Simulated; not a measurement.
**ReS2 monolayer (2H): a soft mode frozen in**

Wanted: the energy along a soft mode of ReS2 monolayer (2H) and the structure at the end.

Method: DFT PBEsol, scalar-relativistic, plane waves, PAW; PAW set soft_1.

### 1. Starting point

The cell holds 3 atoms: 1 Re and 2 S. Its edges and angles: a = 3.002 Å, b = 3.002 Å, c = 30.000 Å, α = 90.0°, β = 90.0°, γ = 120.0°. Vacuum lies along c.

### 2. Phonons on a q mesh

The cell comes from relaxations at this level that are not shown. Stability and thermal properties need the whole zone. Linear response on a 6×6×1 q mesh gives force constants as far as a supercell of that size would.

File input.yaml:

```yaml
crystal:
  lattice:
    - [3.0023789266, 0.0, 0.0]
    - [-1.5011894633, 2.6001364222, 0.0]
    - [0.0, 0.0, 30.0]
  atoms:
    - { symbol: Re, position: [0.3333333333, 0.6666666667, 0.3333333333] }
    - { symbol: S, position: [0.6666666667, 0.3333333333, 0.3888524246] }
    - { symbol: S, position: [0.6666666667, 0.3333333333, 0.2778142421] }
  periodic: [true, true, false]
kpoints:
  mp_grid: { grid: [18, 18, 1] }
hamiltonian:
  xc: pbesol
  pseudopotentials: { kind: paw, paw: { folder: soft_1 }, xc_functional: pbe }
scf:
  occupations: { method: methfessel_paxton, width: 0.2 }
output:
  eigenvalues: true
phonons:
  method: dfpt
  qmesh: [6, 6, 1]
  temperatures: { t_max: 1000, t_step: 50 }
  qpath:
    path:
      - [0.0, 0.0, 0.0]
      - [0.5, 0.0, 0.0]
      - [0.33333333, 0.33333333, 0.0]
      - [0.0, 0.0, 0.0]
    npoints: 10
```

Launch:

```bash
> dft run input.yaml --threads 4 --pin off --max-ram 16384MiB --backend cpu --events-out ev --progress --plain --runs-dir out
```

Numbers of over 12 decimals in the logs are rounded to 6 here.

The program printed:

```text
Engine: dft, aarch64-unknown-linux-gnu
Pseudopotentials: kind: paw
Pseudopotential: Re, paw, valence charge 15, recommended cutoff 420 eV (normal), soft_1/Re.paw
Pseudopotential: S, paw, valence charge 6, recommended cutoff 420 eV (normal), soft_1/S.paw
Functional definition: PBEsol
  exchange = pbesol_x
  correlation = pbesol_c
Crystal: 3 atoms, lattice volume = 234.198 Å³
Basis set: ecut = 420 eV, 4409 PW (Γ), exchange–correlation on 48×48×432 points (8 copies of the dense FFT grid, shifted against one another)
Bands: 18, of which v1, the nominal top of the filled ones, is band 14 counted from 1 (13 counted from 0)
Symmetry: 12 space group operations
k-points: 37 of 324 (time reversal used)
Non-local potential: Re, projectors of the file, l = 0: 3, l = 1: 2, l = 2: 2, l = 3: 1
Non-local potential: S, projectors of the file, l = 0: 2, l = 1: 2, l = 2: 1
PAW form: soft (Blöchl's): semilocal exchange-correlation on the pseudo side does not see the compensation charge
PAW frozen core: Re, regenerated for the run's functional, and the local potential with it (the file was generated under x = pbe(κ = 0.804, μ = 0.219515), c = pbe(β = 0.066725))
PAW frozen core: S, regenerated for the run's functional, and the local potential with it (the file was generated under x = pbe(κ = 0.804, μ = 0.219515), c = pbe(β = 0.066725))
PAW one-centre angular grid: Re, 590 points (default); XC on 64 Gauss nodes
PAW one-centre angular grid: S, 110 points (default); XC on 64 Gauss nodes
Initial density: superposition of atomic densities (neutral atoms: chi_scale 0, normalization atom)
Initial wavefunctions: pseudopotential atomic-orbital guess
Functional: x = pbesol(κ = 0.804, μ = 0.123457), c = pbesol(β = 0.046)
SCF iter   1: F=—  HF=-12509.409251 eV  |F-HF|=—  |Δ(HF+E_count)|=         —  Δρ=1.91e-2  dr2=8.80e-1  ethr=3.10e-3  ⟨swp⟩=16.9  Hψ=7713  notcnv=0
preconditioner: auto → LDOS  [metal: Δε(μ)=0.086 eV  Ē_g=9.191 eV  σ=0.200 eV  W_gap=0.34  n_scr=18 (ndim 8)  ℏωp=10.6 eV  f_vac=0.755  D(μ)=1.80/eV (n_scr^D=10)  β→1.0]
SCF iter   2: F=—  HF=-12509.234152 eV  |F-HF|=—  |Δ(HF+E_count)|=   1.75e-1  S|Δr|=    0.00e0  Δρ=1.08e-2  dr2=3.64e-1  ethr=3.10e-3  ⟨swp⟩=4.9  Hψ=2347  notcnv=0  defer=1
SCF iter   3: F=—  HF=-12509.120290 eV  |F-HF|=—  |Δ(HF+E_count)|=   1.14e-1  S|Δr|=    0.00e0  Δρ=1.61e-3  dr2=1.06e-2  ethr=1.35e-3  ⟨swp⟩=3.9  Hψ=1944  notcnv=0  defer=1
SCF iter   4: F=—  HF=-12509.117183 eV  |F-HF|=—  |Δ(HF+E_count)|=   3.11e-3  S|Δr|=    0.00e0  Δρ=3.23e-4  dr2=3.18e-4  ethr=3.92e-5  ⟨swp⟩=3.8  Hψ=1691  notcnv=0  defer=1
SCF iter   5: F=—  HF=-12509.117272 eV  |F-HF|=—  |Δ(HF+E_count)|=   8.89e-5  S|Δr|=    0.00e0  Δρ=1.05e-4  dr2=2.21e-5  ethr=1.18e-6  ⟨swp⟩=3.3  Hψ=1617  notcnv=0  defer=1
SCF iter   6: F=—  HF=-12509.117273 eV  |F-HF|=—  |Δ(HF+E_count)|=   6.95e-7  S|Δr|=    0.00e0  Δρ=2.24e-5  dr2=1.01e-6  ethr=8.19e-8  ⟨swp⟩=3.8  Hψ=1629  notcnv=0  defer=1
SCF iter   7: F=—  HF=-12509.117377 eV  |F-HF|=—  |Δ(HF+E_count)|=   1.04e-4  S|Δr|=    0.00e0  Δρ=3.97e-6  dr2=6.84e-8  ethr=3.73e-9  ⟨swp⟩=4.0  Hψ=1765  notcnv=0  defer=1
SCF iter   8: F=—  HF=-12509.117377 eV  |F-HF|=—  |Δ(HF+E_count)|=   8.34e-8  S|Δr|=    0.00e0  Δρ=1.13e-6  dr2=3.53e-9  ethr=2.53e-10  ⟨swp⟩=3.5  Hψ=1281  notcnv=0  defer=1
SCF iter   9: F=—  HF=-12509.117377 eV  |F-HF|=—  |Δ(HF+E_count)|=   1.78e-8  S|Δr|=    0.00e0  Δρ=2.54e-7  dr2=2.38e-10  ethr=1.31e-11  ⟨swp⟩=4.0  Hψ=1806  notcnv=0  defer=1
SCF iter  10: F=-12509.117377 eV  HF=-12509.117377 eV  |F-HF|=1.09e-10  |Δ(HF+E_count)|=   4.19e-9  S|Δr|=    0.00e0  Δρ=3.90e-8  dr2=4.44e-12  ethr=1.00e-12  ⟨swp⟩=15.5  Hψ=7297  notcnv=0
SCF 1 converged in 10 iterations: F = -12509.117377 eV  dr2 = 4.44e-12
  greatest PAW one-centre occupation: 0.999 electrons in one spin orbital (limit 2), on the Re atom at site 0 (counted from 0), in its partial waves of l = 0
phonons: the bands overlap, so this run is a metal and interpolates without the dipole-dipole term. If the crystal is really an insulator or semiconductor, its LO-TO splitting is missing
NSCF: frozen V_eff on 37 k-points
WARN: eigensolver did not converge (k=0): 1 band(s) unlocked after 2 eigensolves, warm-restarted (20 sweeps on the last) at ethr=1.28e-12 eV (storage-precision floor; scheduled 1.00e-12 eV) (lowest unlocked band 17, counted from 0; max residual 9.28e-5 eV among the unlocked bands, 9.28e-5 eV over every band; other slots of this pass that fall short are told together in one closing line; warning suppressed until the next SCF loop or pass starts)
WARN: eigensolver did not converge in 17 slots of this pass, the one above among them; of largest residual over every band (k=25): 1 band(s) unlocked (lowest unlocked band 17, counted from 0; max residual 7.57e-4 eV among the unlocked bands, 7.57e-4 eV over every band); of lowest unlocked band (k=0): band 17
NSCF: frozen V_eff on 91 k-points
DFPT response loops at q = (0, 0, 0) (fractional): preconditioner auto → none (partly filled bands, converged f_vac=0.757); β = 0.50; Broyden in place of MSR1
NSCF: frozen V_eff on 342 k-points
DFPT response loops at q = (0, 0.166667, 0) (fractional): mixed as the last ones told, above
NSCF: frozen V_eff on 342 k-points
DFPT response loops at q = (0, 0.333333, 0) (fractional): mixed as the last ones told, above
NSCF: frozen V_eff on 182 k-points
DFPT response loops at q = (0, -0.5, 0) (fractional): mixed as the last ones told, above
NSCF: frozen V_eff on 648 k-points
DFPT response loops at q = (0.166667, 0.166667, 0) (fractional): mixed as the last ones told, above
NSCF: frozen V_eff on 648 k-points
DFPT response loops at q = (0.166667, 0.333333, 0) (fractional): mixed as the last ones told, above
NSCF: frozen V_eff on 342 k-points
DFPT response loops at q = (0.333333, 0.333333, 0) (fractional): mixed as the last ones told, above
SCF converged after 10 iterations
Stability not checked: this state was not tested for a lower state beside it, because cold or Methfessel-Paxton smearing, or corrected tetrahedra, fill the levels in a way that the test cannot read (fill_not_monotonic; see scf.lower_state_search)
Free energy (F): -12509.117377 eV
Harris-Foulkes:  -12509.117377 eV  (|F-HF|=1.09e-10)
Internal energy: -12509.117868 eV  (E = F + TS)
E sigma→0 (E₀):  -12509.117500 eV
Entropy (-TS):   0.000492 eV (0.164 meV/atom)
Fermi energy:    -4.355590 eV
--- Per-component energies (eV) ---
  E_band       = -674.996353
  E_kinetic    = 735.432079
  E_local      = -52827.162321  (includes V_loc(G=0)·N_el)
  E_nonlocal   = 152.869641
  E_hartree    = 25945.910643
  E_xc         = -530.232299
  E_vxc        = -455.220294  (∫ρ·V_xc dr)
  E_paw        = -9760.564836  (= ΣΔE_a)
  E_vpaw       = -172.736928  (= ΣTr[D̂ρ^β])
  E_aug_tail   = 0.000050  (compensation charges beyond the density's cutoff)
  E_ewald      = 23774.271950
  E_core_change = 0.357225  (= ΣΔE_core)
  E_smearing   = 0.000492  (= −TS)
  E_closure    = -0.000000  (closes the sum)
  Σ components = -12509.117377   (vs F -12509.117377, Δ=0.00e0)
--- Band table (eV; the first three rows and the last of 37) ---
  k-point 0: bands = [... 10 lower, -7.5262, -7.4855, -7.4855, -3.1062, -3.1062, -3.0648, -3.0648, -0.7070]
  k-point 1: bands = [... 10 lower, -7.5771, -7.5185, -7.4474, -3.2937, -3.2242, -3.1344, -3.0244, -0.5966]
  k-point 2: bands = [... 10 lower, -7.8197, -7.5144, -7.4299, -3.8094, -3.4501, -3.3174, -2.8162, -0.3523]
  k-point 36: bands = [... 10 lower, -9.7899, -9.0433, -6.6693, -4.3107, -3.9884, -2.8150, -0.8985, -0.0926]
--- Phonons (Γ-DFPT): 4 representative perturbations + reference (Σ response iterations 18) ---
  ASR residual: 4.025e-5 → 0.000e0 eV/Å²; symmetrization residual: 9.335e-6 eV/Å²
  ASR residual per site (eV/Å²): 4.03e-5 1.05e-5 1.05e-5
  Γ frequencies (cm⁻¹): 0.00 0.00 0.00 241.80 258.40 258.40 317.31 317.31 383.02
--- Phonons (arbitrary-q DFPT): 7 irreducible q on the 6×6×1 mesh ---
  q = [0.0000, 0.0000, 0.0000] (star 1, of the zone-centre solve; hermiticity 1.06e-6, symmetrization 3.90e-14): -0.00 -0.00 0.00 241.80 258.40 258.40 317.31 317.31 383.02
  q = [0.0000, 0.1667, 0.0000] (star 6, 6 solved perturbations on 171 of 324 k-point pairs; hermiticity 7.30e-7, symmetrization 1.59e-9): 43.93 64.95 89.87 238.71 264.42 301.93 307.76 313.78 359.79
  q = [0.0000, 0.3333, 0.0000] (star 6, 6 solved perturbations on 171 of 324 k-point pairs; hermiticity 4.34e-7, symmetrization 6.69e-10): -115.39 77.02 122.93 254.91 270.78 292.45 294.82 295.28 334.08
  q = [0.0000, -0.5000, 0.0000] (star 3, 6 solved perturbations on 91 of 324 k-point pairs; hermiticity 3.97e-7, symmetrization 3.28e-9): -221.02 -36.20 156.53 242.28 276.09 285.35 293.52 314.51 346.38
  q = [0.1667, 0.1667, 0.0000] (star 6, 4 solved perturbations in 990 linear systems a pass and spin channel, the states on 324 of 324 k-point pairs; hermiticity 8.47e-7, symmetrization 6.61e-10): -57.54 98.28 102.60 251.57 269.05 279.54 301.83 310.04 328.87
  q = [0.1667, 0.3333, 0.0000] (star 12, 6 solved perturbations on 324 of 324 k-point pairs: no pair is spared here; hermiticity 2.04e-7, symmetrization 6.52e-10): -147.24 82.03 145.79 253.52 283.68 292.65 295.57 313.41 334.36
  q = [0.3333, 0.3333, 0.0000] (star 2, 4 solved perturbations in 470 linear systems a pass and spin channel, the states on 171 of 324 k-point pairs; hermiticity 2.51e-7, symmetrization 5.34e-8): -130.86 69.11 155.06 279.30 283.27 291.93 297.55 312.20 327.60
  sum rule: each row above includes the acoustic sum rule's correction from the zone centre's row sums; it moved no ω² by more than (0.30 cm⁻¹)²
  mesh force constants: q→R imaginary residual 1.25e-18; ASR residual 4.025e-5 → 0.000e0 eV/Å²; symmetrization residual 1.421e-14 eV/Å²
  interpolated dispersion: 31 rows × 9 modes
  density of states and harmonic sums: on the 24×24×1 q-mesh, interpolated from the force constants of a 6×6×1 supercell (no non-analytic term)
  largest difference from the sums on the solved wave vectors: F 6.03e-2 eV, S 7.78e-5 and C_V 1.76e-5 eV/K
  zero-point energy: 0.122115 eV/cell   skipped modes (ω ≤ 0): 49, of them read as no rigid motion or as one in doubt: 46 (7.639e-1 modes/cell left out, lowest -221.02 cm⁻¹)   left out of the sums: 8.55e-2 of the cell's modes: C_V's classical limit lies that fraction below 3 k_B per atom; for a crystal, a wire or a layer, F and S can be off by more, and a phonons.interpolated_qmesh denser along its periods is the remedy for the sampling
```

Run time: 16 min. Hardware: 4 threads of Arm Neoverse V1, shared host; peak memory 3 GiB.

Numbers from this step:

| Item | Value |
| --- | --- |
| gap on the k-mesh | 0 eV |
| sum-rule residual before enforcement | 4.03e-5 eV/Å² |
| lowest frequency on the path | -221.0 cm⁻¹ |
| point group | -6m2 |
| highest frequency on the path or at a solved wavevector | 383.0 cm⁻¹ |
| area per atom | 2.602 Å² |
| highest optical mode at the zone centre (no LO-TO term) | 383.0 cm⁻¹ |
| lowest optical zone-centre mode | 241.8 cm⁻¹ |
| lowest mode on the q mesh (acoustic modes at Γ apart) | -221.0 cm⁻¹ |

Frequencies (cm⁻¹) solved at each irreducible wavevector; negative means imaginary. Frequencies by wavevector, by row:

```csv
q in reciprocal lattice units,star,mode 1,mode 2,mode 3,mode 4,mode 5,mode 6,mode 7,mode 8,mode 9
0 0 0,1,0,0,0,241.8,258.4,258.4,317.3,317.3,383
0 0.1667 0,6,43.9,65,89.9,238.7,264.4,301.9,307.8,313.8,359.8
0 0.3333 0,6,-115.4,77,122.9,254.9,270.8,292.4,294.8,295.3,334.1
0 -0.5 0,3,-221,-36.2,156.5,242.3,276.1,285.4,293.5,314.5,346.4
0.1667 0.1667 0,6,-57.5,98.3,102.6,251.6,269.1,279.5,301.8,310,328.9
0.1667 0.3333 0,12,-147.2,82,145.8,253.5,283.7,292.6,295.6,313.4,334.4
0.3333 0.3333 0,2,-130.9,69.1,155.1,279.3,283.3,291.9,297.6,312.2,327.6
```

Interpolated from a 6×6×1 q mesh. Phonon branches along the path, in cm⁻¹:

```csv
point,branch 1,branch 2,branch 3,branch 4,branch 5,branch 6,branch 7,branch 8,branch 9
Γ,0,0,0,242,258,258,317,317,383
halfway,66,78,85,252,268,292,303,303,340
M,-221,-36,156,242,276,285,294,314,346
halfway,-165,63,154,255,287,292,294,318,339
K,-131,69,155,279,283,292,298,312,328
halfway,-58,98,103,252,269,280,302,310,329
Γ,0,0,0,242,258,258,317,317,383
```

The phonon branches as a text plot (rows in cm⁻¹):

```
    370 |*******                                           ******
    345 |       *********************                 *****
    320 |*********      *****************************************
    295 |   *************************************************
    270 |*************************  *****************************
    245 |***************************           ******************
    219 |
    194 |
    169 |
    144 |               **************************
    119 |           ****                          **
     94 |     ******                         *****  *******
     68 |   ************           **********         *******
     43 | ******        **      ***                      *******
     18 | ****                 *                           *****
     -7 |***              **                                 ****
    -32 |                   ***
    -57 |           **                              **
    -83 |
   -108 |                                      *****
   -133 |             **             **********
   -158 |                          **
   -183 |               **        *
   -208 |                 ********
         Γ                   M           K                      Γ
```

Symmetry leaves 7 wavevectors to solve. The lowest mode among them, the acoustic zeros apart, lies at q = (0, -0.5, 0) and is imaginary, 221.0i cm⁻¹, so the energy falls along it.

### 3. The mode frozen in, largest atomic shift 0 Å

The mode followed lies at q = (0, -0.5, 0) with frequency 221.0i cm⁻¹, the softest among the wavevectors solved. At small amplitude the distorted cell has space group no. 25 by a symmetry search on the positions. The undistorted cell that holds it gives the zero of energy on the same k mesh.

System of this step: ReS2 monolayer (2H). The cell holds 6 atoms: 2 Re and 4 S. Its edges and angles: a = 3.002 Å, b = 5.200 Å, c = 30.000 Å, α = 90.0°, β = 90.0°, γ = 90.0°. It derives from ReS2. Vacuum lies along c.

input.yaml, the sections that differ from step 2:

```yaml
crystal:
  lattice:
    - [3.0023789266, 0.0, 0.0]
    - [0.0, 5.2002728444, 0.0]
    - [0.0, 0.0, 30.0]
  atoms:
    - { symbol: Re, position: [1.0, 0.3333333333, 0.3333333333] }
    - { symbol: Re, position: [0.5, 0.8333333333, 0.3333333333] }
    - { symbol: S, position: [0.5, 0.1666666667, 0.3888524246] }
    - { symbol: S, position: [0.0, 0.6666666667, 0.3888524246] }
    - { symbol: S, position: [0.5, 0.1666666667, 0.2778142421] }
    - { symbol: S, position: [0.0, 0.6666666667, 0.2778142421] }
  periodic: [true, true, false]
kpoints:
  mp_grid: { grid: [12, 8, 1] }
output:
  forces: true
  stress: true
  eigenvalues: true
# hamiltonian, scf: as in step 2
# phonons: removed
```

The program printed:

```text
[...]
Crystal: 6 atoms, lattice volume = 468.396 Å³
Basis set: ecut = 420 eV, 8995 PW (Γ), exchange–correlation on 48×72×432 points (8 copies of the dense FFT grid, shifted against one another)
Bands: 33, of which v1, the nominal top of the filled ones, is band 27 counted from 1 (26 counted from 0)
Symmetry: 8 space group operations
[...]
k-points: 35 of 96 (time reversal used)
[...]
k-point 0: bands = [... 23 lower, -7.4846, -7.4844, -6.7418, -3.5812, -3.5122, -3.1062, -3.1056, -3.0654, ... 2 higher]
  k-point 1: bands = [... 23 lower, -7.5160, -7.4398, -6.7905, -3.7377, -3.6688, -3.3475, -3.2507, -3.1526, ... 2 higher]
  k-point 2: bands = [... 23 lower, -7.5188, -7.4460, -6.9579, -4.1702, -3.9491, -3.8409, -3.4946, -3.3743, ... 2 higher]
  k-point 34: bands = [... 23 lower, -7.5249, -6.7410, -6.7410, -3.5808, -3.5808, -3.5119, -3.5119, -2.5514, ... 2 higher]
[key lines of the parts left out:]
SCF converged after 8 iterations
Free energy (F): -25018.233834 eV
Fermi energy:    -4.358491 eV
P = ½ c Tr σ = -0.0066 N/m
```

Wall time 14 s (4 threads); peak memory 0.91 GiB; 54 s of CPU time.

Numbers from this step:

```yaml
energy_from_the_undistorted_cell: 0 meV/atom
```

### 4. The mode frozen in, largest atomic shift 0.14 Å

The atoms are moved along the unstable eigenvector, the largest shift by 0.14 Å, with the cell fixed.

input.yaml, the sections that differ from step 3:

```yaml
crystal:
  lattice:
    - [3.0023789266, 0.0, 0.0]
    - [0.0, 5.2002728444, 0.0]
    - [0.0, 0.0, 30.0]
  atoms:
    - { symbol: Re, position: [1.0, 0.306411669, 0.3333333333] }
    - { symbol: Re, position: [0.5, 0.8602549977, 0.3333333333] }
    - { symbol: S, position: [0.5, 0.1744930682, 0.3916171013] }
    - { symbol: S, position: [0.0, 0.6588402651, 0.3860877479] }
    - { symbol: S, position: [0.5, 0.1744930682, 0.2750495653] }
    - { symbol: S, position: [0.0, 0.6588402651, 0.2805789188] }
  periodic: [true, true, false]
# kpoints, hamiltonian, scf, output: as in step 3
```

The program printed:

```text
[...]
Crystal: 6 atoms, lattice volume = 468.396 Å³
Basis set: ecut = 420 eV, 8995 PW (Γ), exchange–correlation on 48×72×432 points (8 copies of the dense FFT grid, shifted against one another)
Bands: 33, of which v1, the nominal top of the filled ones, is band 27 counted from 1 (26 counted from 0)
Symmetry: 4 space group operations
[...]
k-points: 35 of 96 (time reversal used)
[...]
k-point 0: bands = [... 23 lower, -7.0847, -7.0426, -6.5128, -3.6644, -3.4151, -3.0286, -2.9994, -2.9831, ... 2 higher]
  k-point 1: bands = [... 23 lower, -7.1969, -7.0385, -6.5528, -3.9358, -3.6394, -3.1316, -3.0805, -2.8967, ... 2 higher]
  k-point 2: bands = [... 23 lower, -7.3583, -7.1106, -6.6932, -4.4877, -4.0299, -3.4170, -3.3306, -2.7251, ... 2 higher]
  k-point 34: bands = [... 23 lower, -7.4113, -6.9284, -6.3858, -3.5098, -3.4750, -3.4022, -3.3036, -3.0478, ... 2 higher]
[key lines of the parts left out:]
SCF converged after 9 iterations
Free energy (F): -25018.550326 eV
Fermi energy:    -4.346941 eV
P = ½ c Tr σ = 2.3462 N/m
```

Run time: 16 s. Hardware: 4 threads; peak memory 0.92 GiB; 61 s of CPU time.

Numbers from this step:

| Item | Value |
| --- | --- |
| energy from the undistorted cell | -53.06 meV/atom |

The energy, extrapolated to zero smearing, is -53.06 meV/atom against the undistorted cell.

### 5. Energy along the mode, all amplitudes (two of the runs are shown above)

An imaginary frequency means negative curvature, so the energy should fall and then rise again as anharmonic terms take over.

Numbers from this step:

```
depth at the lowest point sampled  : 53.06 meV/atom
largest atomic shift at that point : 0.14 Å
```

Energy from the parent against largest atomic shift:

```csv
largest atomic shift (Å),energy from the parent (meV/atom)
0.000,0
0.040,-8.92
0.080,-28.5
0.140,-53.1
0.220,-40.2
0.320,84.8
```

Displacement at unit largest shift by atom:

```csv
atom,x (Å),y (Å),z (Å),size
Re1,0.00,-1.00,0.00,1.00
Re2,0.00,1.00,0.00,1.00
S3,0.00,0.29,0.59,0.66
S4,0.00,-0.29,-0.59,0.66
S5,0.00,0.29,-0.59,0.66
S6,0.00,-0.29,0.59,0.66
```

The lowest of the steps tried is at 0.14 Å, 53.1 meV/atom below the parent; the bottom of the well need not coincide with a step.

(Continued in part 2 of 3.)

[Logs are printed without paths, hosts, clocks, repeated set-up lines and the standing remarks that a program may print on its own settings, such as how far it seeks lower states.]

[Hosts, paths, dates, database ids (printed as entryN), source tags and the programs' standing remarks are cut or masked in the printed files.]
